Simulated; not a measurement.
**Simulated STM of Ni monolayer on Fe(100), started ferromagnetic**

Wanted: filled- and empty-state images of Ni monolayer on Fe(100), started ferromagnetic.

Calculated with an electronic-structure code; plane-wave DFT, PBE, built-in PAW, in the first sound run; inputs show where later runs differ.

## 1. The starting structure

The cell holds 12 atoms: 10 Fe and 2 Ni. Cell: a = 4.059 Å, b = 4.059 Å, c = 24.123 Å, α = 90.0°, β = 90.0°, γ = 90.0°. Vacuum lies along c.

## 2. Relaxation

The structure is relaxed first, because levels and dipoles at a surface follow the positions of the outer atoms.

Input file input.yaml:

```yaml
crystal:
  lattice:
    - [4.058792924, 0.0, 0.0]
    - [0.0, 4.058792924, 0.0]
    - [0.0, 0.0, 24.1228181818]
  atoms:
    - { symbol: Fe, position: [0.0, 0.5, 0.3523634733], spin: 2.5 }
    - { symbol: Fe, position: [0.5, 0.0, 0.3523634733], spin: 2.5 }
    - { symbol: Fe, position: [0.0, 0.0, 0.4118507185], spin: 2.5 }
    - { symbol: Fe, position: [0.5, 0.5, 0.4118507185], spin: 2.5 }
    - { symbol: Fe, position: [0.0, 0.5, 0.4713379637], spin: 2.5 }
    - { symbol: Fe, position: [0.5, 0.0, 0.4713379637], spin: 2.5 }
    - { symbol: Fe, position: [0.0, 0.0, 0.5308252089], spin: 2.5 }
    - { symbol: Fe, position: [0.5, 0.5, 0.5308252089], spin: 2.5 }
    - { symbol: Fe, position: [0.0, 0.5, 0.5903124541], spin: 2.5 }
    - { symbol: Fe, position: [0.5, 0.0, 0.5903124541], spin: 2.5 }
    - { symbol: Ni, position: [0.0, 0.0, 0.6476365267], spin: 3.0 }
    - { symbol: Ni, position: [0.5, 0.5, 0.6476365267], spin: 3.0 }
magnetization:
  spin_polarized: true
kpoints:
  mp_grid: { grid: [7, 7, 1] }
hamiltonian:
  xc: pbe
scf:
  occupations: { method: fermi_dirac, width: 0.1 }
  convergence: { dr2_threshold: 1.0e-08 }
efield:
  axis: 3
  dipole_correction: true
  ramp_position: 0.97
  ramp_width: 0.06
relax:
  f_tol: 0.015
  max_steps: 90
  constraints: [{ sites: [0, 1, 2, 3] }]
output:
  write_potential: true
  write_density: true
  volumetric_format: npy
```

Started as:

```console
$ dft run input.yaml --threads 4 --pin off --max-ram 12288MiB --backend cpu --events-out ev --progress --plain --runs-dir out
```

The runs that follow: images and spectra; another functional: hamiltonian.xc = "lda"; another functional: hamiltonian.xc = "r2scan"; varying the input; the same run with other settings. Settings of the main run: cutoff 420 eV, 16×16×1 k-mesh, Fermi-Dirac occupations, smearing width 0.05 eV, collinear spin, surface Ni monolayer on Fe(100), started ferromagnetic, biases (-0.1, -0.5, -1, 0.1, 0.5, 1) V, heights (2.5, 4) Å, PAW set soft 2, starting moments 2.5 2.5 2.5 2.5 2.5 2.5 2.5 2.5 2.5 2.5 3 3 μB.

Q: Predict the filled states, sample bias -1 V, setpoint the mean density at 4 Å; empty states, sample bias +0.5 V, setpoint the mean density at 2.5 Å; and empty states, sample bias +1 V, setpoint the mean density at 2.5 Å.

The bright spots lie over Ni in the filled states and over Ni in the empty states, with corrugations from 0.017 to 0.26 Å. Between 3 and 5 Å the density falls as exp(−2κz) with κ from 1.08 to 1.15 Å⁻¹, so the current drops by a factor of 8.7 to 10 per ångström. A spin-polarised tip changes the corrugation; over all biases run the largest change is from 0.24 to 0.21 Å.

* work function: 4.42 eV
* filled states, sample bias -0.1 V, setpoint the mean density at 4 Å: corrugation 0.034 Å, highest over Ni
* filled states, sample bias -0.5 V, setpoint the mean density at 2.5 Å: corrugation 0.16 Å, highest over Ni
* filled states, sample bias -0.5 V, setpoint the mean density at 4 Å: corrugation 0.021 Å, highest over Ni
* filled states, sample bias -1 V, setpoint the mean density at 2.5 Å: corrugation 0.13 Å, highest over Ni
* filled states, sample bias -1 V, setpoint the mean density at 4 Å: corrugation 0.017 Å, highest over Ni
* empty states, sample bias +0.1 V, setpoint the mean density at 2.5 Å: corrugation 0.25 Å, highest over Ni
* empty states, sample bias +0.1 V, setpoint the mean density at 4 Å: corrugation 0.046 Å, highest over Ni
* empty states, sample bias +0.5 V, setpoint the mean density at 2.5 Å: corrugation 0.26 Å, highest over Ni
* empty states, sample bias +0.5 V, setpoint the mean density at 4 Å: corrugation 0.064 Å, highest over Ni
* empty states, sample bias +1 V, setpoint the mean density at 2.5 Å: corrugation 0.24 Å, highest over Ni
* empty states, sample bias +1 V, setpoint the mean density at 4 Å: corrugation 0.059 Å, highest over Ni

Windows of 0.1 eV or less hold few states of the mesh, so their images are sensitive to sampling. The Tersoff-Hamann model takes an s-wave tip and leaves out forces between tip and sample. Images nearer than 3 Å are at the edge of what it can describe. The in-plane cell was held at the value typed in, not relaxed. The magnetic order is the one reached from the typed start; other orders were not compared.

Measured cost of this study's runs, whether or not they are used above (Fe5Ni, 12 atoms), all on 4 threads of Arm Neoverse V1, shared host:

| run | level | k-mesh | cutoff | wall time |
| --- | --- | --- | --- | --- |
| relaxation of atoms | PBE, spin-polarised | 7×7×1 | 420 eV | 4.2 min |
| SCF and DOS | PBE, spin-polarised | 16×16×1 | 420 eV | 11 min |
| SCF | LDA, spin-polarised | 16×16×1 | 420 eV | 11 min |
| SCF | r2SCAN, spin-polarised | 16×16×1 | 500 eV | 19 min |
| SCF (altered settings) | PBE, spin-polarised | 4×4×1 | 420 eV | 68 s |
| SCF (stopped at its time limit) | PBE, spin-polarised | 16×16×1 | 420 eV | 10 min |

[Logs are printed without paths, hosts, clocks, repeated set-up lines and the standing remarks that a program may print on its own settings, such as how far it seeks lower states.]

[Hosts, paths, dates, database ids (printed as entryN), source tags and the programs' standing remarks are cut or masked in the printed files.]
